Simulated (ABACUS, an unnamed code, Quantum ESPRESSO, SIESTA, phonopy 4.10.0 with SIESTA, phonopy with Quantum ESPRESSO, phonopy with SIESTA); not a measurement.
# MgBe (Pm-3m): zone-centre modes from displaced atoms, part 2 of 2

Is this structure of MgBe (Pm-3m) stable at the zone centre, and do the programs agree?

Quantum ESPRESSO 7.5; DFT PBEsol, plane waves, GBRV ultrasoft pseudopotentials (first level; the others are named where they enter).

So far. Step 2 (A first look): No gap opens on this mesh, so smearing is kept; the start stands at -1.6 GPa. Step 6 (From forces to phonons, Quantum ESPRESSO PBEsol (own …): The lowest optical mode at Γ lies at 400 cm⁻¹.

The structure was built from a prototype and need not be the compound's stable phase.

## Step 7: Relaxing the cell, SIESTA PBEsol TZP

A level has its own equilibrium cell, which is sought here; levels that aren't relaxed below take the first one's cell. Strictly confined atomic orbitals (TZP) keep the basis small; forces then carry an error of the basis and a ripple from the real-space grid.

This step: DFT PBEsol, numerical atomic orbitals (TZP), PseudoDojo norm-conserving pseudopotentials converted to PSML (SIESTA 5.4.2).

relax.py

```python
import os
import numpy as np
from ase.io import read, write
from ase.units import Rydberg
from ase.calculators.siesta import Siesta
from ase.calculators.siesta.parameters import Species
from ase.constraints import FixSymmetry
from ase.optimize import BFGS
from ase.filters import FrechetCellFilter

def calculator(label):
    return Siesta(label='siesta', directory=label, command='mpirun -n 2 siesta < PREFIX.fdf > PREFIX.out', xc='PBEsol', basis_set='TZP',
                  energy_shift=0.002 * Rydberg, mesh_cutoff=800 * Rydberg, spin='non-polarized', pseudo_path=os.path.abspath('pseudo'), symlink_pseudos=True,
                  species=[Species(symbol=e, basis_set='TZP', pseudopotential=e + '.psml') for e in ['Be', 'Mg']],
                  fdf_arguments={'kgrid.MonkhorstPack': ['14 0 0 0.0', '0 14 0 0.0', '0 0 14 0.0'], 'SCF.DM.Tolerance': 1e-6, 'MaxSCFIterations': 200, 'SCF.MustConverge': True,
                                 'ElectronicTemperature': '0.1 eV', 'SCF.Mixer.Weight': 0.2, 'SCF.Mixer.History': 8, 'Diag.ParallelOverK': True, 'PAO.Polarization.NonPerturbative': True,
                                 'Grid.CellSampling': ['0.5 0.5 0.0', '0.5 0.0 0.5', '0.0 0.5 0.5']})

atoms = read('POSCAR')
atoms.set_constraint(FixSymmetry(atoms, symprec=1e-3))
atoms.calc = calculator('relax')
opt = BFGS(FrechetCellFilter(atoms), trajectory='relax.traj')
if not opt.run(fmax=0.002, steps=80):
    raise RuntimeError('relaxation not converged')
print('cell', atoms.cell.cellpar().round(4), 'volume per atom', round(atoms.get_volume() / len(atoms), 4))
```

POSCAR

```
Be Mg
 1.0000000000000000
     3.0707140999999996    0.0000000000000000    0.0000000000000000
     0.0000000000000000    3.0707140999999996    0.0000000000000000
     0.0000000000000000    0.0000000000000000    3.0707140999999996
 Be  Mg 
   1   1
Direct
  0.0000000000000000  0.0000000000000000  0.0000000000000000
  0.4999999999999999  0.4999999999999999  0.4999999999999999
```

Command:

```bash
python relax.py
```

What it wrote:

```text
[clock times left out]
Step          Energy          fmax
BFGS:    0    -1989.848193        0.329243
BFGS:    1    -1989.852556        0.287159
BFGS:    2    -1989.863405        0.016341
BFGS:    3    -1989.863471        0.008124
BFGS:    4    -1989.863488        0.000755
cell [ 3.0199  3.0199  3.0199 90.     90.     90.    ] volume per atom 13.7707
```

Relaxation path:

```csv
step,energy less that of the first step (eV),volume (Å³)
1,0.0000,28.95
2,-0.0044,28.75
3,-0.0152,27.40
4,-0.0153,27.47
5,-0.0153,27.54
```

```csv
"conventional cell, symmetrised",before,after,change
a (Å),3.071,3.020,-1.7 %
b (Å),3.071,3.020,-1.7 %
c (Å),3.071,3.020,-1.7 %
volume (Å³/atom),14.48,13.77,-4.9 %
```

The relaxed structure:

```
Be Mg
1.0
     3.01992    0.00000    0.00000
     0.00000    3.01992    0.00000
     0.00000    0.00000    3.01992
Be Mg
1 1
Direct
  0.00000 0.00000 0.00000
  0.50000 0.50000 0.50000
```

Worked out from the results:

| Item | Value |
| --- | --- |
| volume per atom | 13.77 Å³ |

Its volume is 4.9 % below that of the first level, more than one functional should allow: the basis or the potentials of one of the two are at fault.

## Step 8: Forces on displaced atoms, SIESTA PBEsol TZP (own cell)

forces.py

```python
import os
import numpy as np
from ase.io import read, write
from ase.units import Rydberg
from ase.calculators.siesta import Siesta
from ase.calculators.siesta.parameters import Species
from glob import glob

def calculator(label):
    return Siesta(label='siesta', directory=label, command='mpirun -n 2 siesta < PREFIX.fdf > PREFIX.out', xc='PBEsol', basis_set='TZP',
                  energy_shift=0.002 * Rydberg, mesh_cutoff=800 * Rydberg, spin='non-polarized', pseudo_path=os.path.abspath('pseudo'), symlink_pseudos=True,
                  species=[Species(symbol=e, basis_set='TZP', pseudopotential=e + '.psml') for e in ['Be', 'Mg']],
                  fdf_arguments={'kgrid.MonkhorstPack': ['14 0 0 0.0', '0 14 0 0.0', '0 0 14 0.0'], 'SCF.DM.Tolerance': 1e-6, 'MaxSCFIterations': 200, 'SCF.MustConverge': True,
                                 'ElectronicTemperature': '0.1 eV', 'SCF.Mixer.Weight': 0.2, 'SCF.Mixer.History': 8, 'Diag.ParallelOverK': True, 'PAO.Polarization.NonPerturbative': True,
                                 'Grid.CellSampling': ['0.5 0.5 0.0', '0.5 0.0 0.5', '0.0 0.5 0.5']})

forces = []
for name in sorted(glob('POSCAR-*')):
    atoms = read(name, format='vasp')
    atoms.calc = calculator(name.replace('POSCAR', 'disp'))
    forces.append(atoms.get_forces())
    print(name, 'energy', round(atoms.get_potential_energy(), 6), 'eV  largest force', round(float(abs(forces[-1]).max()), 5), 'eV/A', flush=True)
np.save('forces.npy', np.array(forces))
```

POSCAR

```
Be Mg
 1.0000000000000000
     3.0199181000000022    0.0000000000000000    0.0000000000000000
     0.0000000000000000    3.0199181000000022    0.0000000000000000
     0.0000000000000000    0.0000000000000000    3.0199181000000022
 Be  Mg 
   1   1
Direct
  0.0000000000000000  0.0000000000000000  0.0000000000000000
  0.5000000000000000  0.5000000000000000  0.5000000000000000
```

displace.py

```python
import phonopy
from phonopy.interface.calculator import read_crystal_structure, write_supercells_with_displacements

cell, info = read_crystal_structure('POSCAR', interface_mode='vasp')
ph = phonopy.Phonopy(cell, supercell_matrix=[1, 1, 1], primitive_matrix='P')
ph.generate_displacements(distance=0.02)
write_supercells_with_displacements('vasp', ph.supercell, ph.supercells_with_displacements)
ph.save('phonopy_disp.yaml')
print(len(ph.supercells_with_displacements), 'displaced supercells of', len(ph.supercell), 'atoms')
```

Command:

```bash
python displace.py
python forces.py
```

What it wrote:

```text
POSCAR-001 energy -1989.838907 eV  largest force 0.06379 eV/A
POSCAR-002 energy -1989.838902 eV  largest force 0.06387 eV/A
```

Numbers from this step:

| Quantity | Value |
| --- | --- |
| net force left over, by displaced cell | 0, 9.00e-5 eV/Å |

The largest force component is 0.064 eV/Å.

## Step 9: Force constants by phonopy, SIESTA PBEsol TZP (own cell)

phonons.py

```python
import numpy as np
import phonopy

ph = phonopy.load('phonopy_disp.yaml', produce_fc=False, is_nac=False)
f = np.load('forces.npy')
ph.forces = f - f.mean(axis=1, keepdims=True)
ph.produce_force_constants()
ph.symmetrize_force_constants()
ph.run_qpoints([[0, 0, 0]])
print('THz', np.round(ph.qpoints.frequencies[0], 3))
ph.set_irreps([0, 0, 0], degeneracy_tolerance=0.05)
ph.show_irreps()
```

Command:

```bash
python phonons.py
```

What it wrote:

```text
THz [ 0.    0.    0.   10.89 10.89 10.89]

-------------------------------
  Irreducible representations
-------------------------------
q-point: [0. 0. 0.]
Point group: m-3m
Point group at q-point: m-3m

Original rotation matrices:

     1         2         3         4         5         6
 --------  --------  --------  --------  --------  --------
  1  0  0  -1  0  0   0 -1  0   0  1  0  -1  0  0   1  0  0
  0  1  0   0 -1  0   1  0  0  -1  0  0   0 -1  0   0  1  0
  0  0  1   0  0 -1   0  0  1   0  0 -1   0  0  1   0  0 -1

     7         8         9        10        11        12
 --------  --------  --------  --------  --------  --------
  0  1  0   0 -1  0   1  0  0  -1  0  0   0 -1  0   0  1  0
 -1  0  0   1  0  0   0 -1  0   0  1  0  -1  0  0   1  0  0
  0  0  1   0  0 -1   0  0 -1   0  0  1   0  0 -1   0  0  1

    13        14        15        16        17        18
 --------  --------  --------  --------  --------  --------
 -1  0  0   1  0  0   0  1  0   0 -1  0   0  0  1   0  0 -1
  0  1  0   0 -1  0   1  0  0  -1  0  0   1  0  0  -1  0  0
  0  0 -1   0  0  1   0  0 -1   0  0  1   0  1  0   0 -1  0

    19        20        21        22        23        24
 --------  --------  --------  --------  --------  --------
  0  0  1   0  0 -1   0  0  1   0  0 -1   0  0  1   0  0 -1
  0 -1  0   0  1  0  -1  0  0   1  0  0   0  1  0   0 -1  0
  1  0  0  -1  0  0   0 -1  0   0  1  0  -1  0  0   1  0  0

    25        26        27        28        29        30
 --------  --------  --------  --------  --------  --------
  0  0 -1   0  0  1   0  0 -1   0  0  1   0  0 -1   0  0  1
  1  0  0  -1  0  0   0 -1  0   0  1  0  -1  0  0   1  0  0
  0 -1  0   0  1  0  -1  0  0   1  0  0   0  1  0   0 -1  0

    31        32        33        34        35        36
 --------  --------  --------  --------  --------  --------
  0  0 -1   0  0  1   0  1  0   0 -1  0   1  0  0  -1  0  0
[...]
37        38        39        40        41        42
 --------  --------  --------  --------  --------  --------
[...]
43        44        45        46        47        48
 --------  --------  --------  --------  --------  --------
[...]
Transformation matrix:

 1.000  0.000  0.000
 0.000  1.000  0.000
 0.000  0.000  1.000

Rotation matrices after transformation matrix:

     E         i        C4        S4       C4^2       sgh
 --------  --------  --------  --------  --------  --------
[...]
C4        S4       C4^2       sgh       C2        sgd
 --------  --------  --------  --------  --------  --------
[...]
C4^2       sgh       C2        sgd       C3        S6
 --------  --------  --------  --------  --------  --------
[...]
C2        sgd       C3        S6        C4        S4
 --------  --------  --------  --------  --------  --------
[...]
C3        S6        C2        sgd       C3        S6
 --------  --------  --------  --------  --------  --------
[...]
C4        S4        C3        S6        C4        S4
 --------  --------  --------  --------  --------  --------
[...]
0  1  0   0 -1  0   0  0  1   0  0 -1   0  0  1   0  0 -1
  1  0  0  -1  0  0   1  0  0  -1  0  0   0 -1  0   0  1  0

    C3        S6        C2        sgd       C3        S6
 --------  --------  --------  --------  --------  --------
  0 -1  0   0  1  0  -1  0  0   1  0  0   0 -1  0   0  1  0
  0  0  1   0  0 -1   0  0  1   0  0 -1   0  0 -1   0  0  1
 -1  0  0   1  0  0   0  1  0   0 -1  0   1  0  0  -1  0  0

    C2        sgd       C3        S6        C4        S4
 --------  --------  --------  --------  --------  --------
 -1  0  0   1  0  0   0  1  0   0 -1  0   1  0  0  -1  0  0
  0  0 -1   0  0  1   0  0 -1   0  0  1   0  0 -1   0  0  1
  0 -1  0   0  1  0  -1  0  0   1  0  0   0  1  0   0 -1  0

Character table:

  1 (  -0.000): T1u
    ( 3,   0.0) ( 3, 180.0) ( 1,   0.0) ( 1, 180.0) ( 1, 180.0) ( 1,   0.0)
    ( 1,   0.0) ( 1, 180.0) ( 1, 180.0) ( 1,   0.0) ( 1, 180.0) ( 1,   0.0)
    ( 1, 180.0) ( 1,   0.0) ( 1, 180.0) ( 1,   0.0) ( 0,   0.0) ( 0,   0.0)
    ( 1, 180.0) ( 1,   0.0) ( 0,   0.0) ( 0,   0.0) ( 1,   0.0) ( 1, 180.0)
    ( 0,   0.0) ( 0,   0.0) ( 1, 180.0) ( 1,   0.0) ( 0,   0.0) ( 0,   0.0)
    ( 1,   0.0) ( 1, 180.0) ( 0,   0.0) ( 0,   0.0) ( 1,   0.0) ( 1, 180.0)
    ( 0,   0.0) ( 0,   0.0) ( 1, 180.0) ( 1,   0.0) ( 0,   0.0) ( 0,   0.0)
    ( 1, 180.0) ( 1,   0.0) ( 0,   0.0) ( 0,   0.0) ( 1,   0.0) ( 1, 180.0)

  4 (  10.890): T1u
    ( 3,   0.0) ( 3, 180.0) ( 1,   0.0) ( 1, 180.0) ( 1, 180.0) ( 1,   0.0)
    ( 1,   0.0) ( 1, 180.0) ( 1, 180.0) ( 1,   0.0) ( 1, 180.0) ( 1,   0.0)
    ( 1, 180.0) ( 1,   0.0) ( 1, 180.0) ( 1,   0.0) ( 0,   0.0) ( 0,   0.0)
    ( 1, 180.0) ( 1,   0.0) ( 0,   0.0) ( 0,   0.0) ( 1,   0.0) ( 1, 180.0)
    ( 0,   0.0) ( 0,   0.0) ( 1, 180.0) ( 1,   0.0) ( 0,   0.0) ( 0,   0.0)
    ( 1,   0.0) ( 1, 180.0) ( 0,   0.0) ( 0,   0.0) ( 1,   0.0) ( 1, 180.0)
    ( 0,   0.0) ( 0,   0.0) ( 1, 180.0) ( 1,   0.0) ( 0,   0.0) ( 0,   0.0)
    ( 1, 180.0) ( 1,   0.0) ( 0,   0.0) ( 0,   0.0) ( 1,   0.0) ( 1, 180.0)
```

Numbers from this step:

```yaml
highest_optical_zone_centre_mode_no_lo_to_term: 363.3 cm⁻¹
lowest_optical_zone_centre_mode: 363.3 cm⁻¹
```

No LO-TO term; unit eigenvectors of the mass-weighted matrix. Modes at Γ, with each element's share of the kinetic energy:

```csv
mode,frequency (cm⁻¹),symmetry,Be %,Mg %
1,0.0,T1u,27,73
2,0.0,T1u,27,73
3,0.0,T1u,27,73
4,363.3,T1u,73,27
5,363.3,T1u,73,27
6,363.3,T1u,73,27
```

The highest optical mode goes from 400 cm⁻¹ in the first level to 363 cm⁻¹, in a cell 4.9 % smaller.

## Step 10: Side by side: Quantum ESPRESSO PBEsol GBRV ultrasoft 45 (own cell) and SIESTA PBEsol TZP (own cell)

Both runs label their modes, so like is set beside like.

Numbers from this step:

```
root-mean-square difference : 36.98 cm⁻¹
largest difference          : 36.98 cm⁻¹
```

Optical modes, paired by symmetry label. Frequencies side by side, by row:

```csv
q (reciprocal lattice),mode,Quantum ESPRESSO PBEsol GBRV ultrasoft 45 (own cell) (cm⁻¹),SIESTA PBEsol TZP (own cell) (cm⁻¹)
0 0 0,4,400.2,363.3
0 0 0,5,400.2,363.3
0 0 0,6,400.2,363.3
```

The largest difference on the solved modes is 37.0 cm⁻¹, 9.2 % of the first level's highest frequency, on a mode that goes from 400 to 363 cm⁻¹. With one functional a miss of this size is no scatter between programs: it points to the atomic-orbital basis or the pseudopotentials of the second run.

## Step 11: All levels side by side

Results are set side by side.

Optical modes at the zone centre, no LO-TO term. Levels:

```csv
level,volume (Å³/atom),highest (cm⁻¹),median (cm⁻¹),lowest optical (cm⁻¹),imaginary modes
Quantum ESPRESSO PBEsol GBRV ultrasoft 45 (own cell),14.48,400.2,400.2,400.2,0
SIESTA PBEsol TZP (own cell),13.77,363.3,363.3,363.3,0
```

The highest mode spans 363.3 to 400.2 cm⁻¹ over the rows.

## Step 12: Results

| Property | Result |
| --- | --- |
| space group after relaxation | Pm-3m |
| highest and lowest optical mode, Quantum ESPRESSO PBEsol GBRV ultrasoft 45 (own cell) | 400 and 400 cm⁻¹ |
| highest and lowest optical mode, SIESTA PBEsol TZP (own cell) | 363 and 363 cm⁻¹ |
| highest optical zone-centre mode (no LO-TO term) (first level) | 400.2 cm⁻¹ |

With Quantum ESPRESSO PBEsol the optical modes of MgBe at the zone centre lie at 400 cm⁻¹, so it is stable at Γ. Each in its own relaxed cell, SIESTA PBEsol TZP misses Quantum ESPRESSO PBEsol GBRV ultrasoft 45 by 9.2 % of its highest frequency (root mean square). No phonons were obtained from ABACUS PBEsol. No row of the table has an imaginary mode at the zone centre; other wavevectors were not solved. These are harmonic frequencies at zero temperature: anharmonic shifts and linewidths and thermal expansion are left out. In a metal the frequencies hang on the k mesh and the smearing, most of all near Kohn anomalies. The unnamed code's run uses PAW files made for PBE under another functional. The structure is a hypothetical one, built on a prototype. The electrons are smeared by 0.1 eV in the forces, which acts like an electron temperature; in a metal or semimetal, modes can move by several per cent with it and with the k mesh.

[Host names and launcher messages were left out of these logs when they were recorded.]

[Logs are printed without paths, hosts, clocks, repeated set-up lines and the standing remarks that a program may print on its own settings, such as how far it seeks lower states.]

[Hosts, paths, dates, database ids (printed as entryN), source tags and the programs' standing remarks are cut or masked in the printed files.]
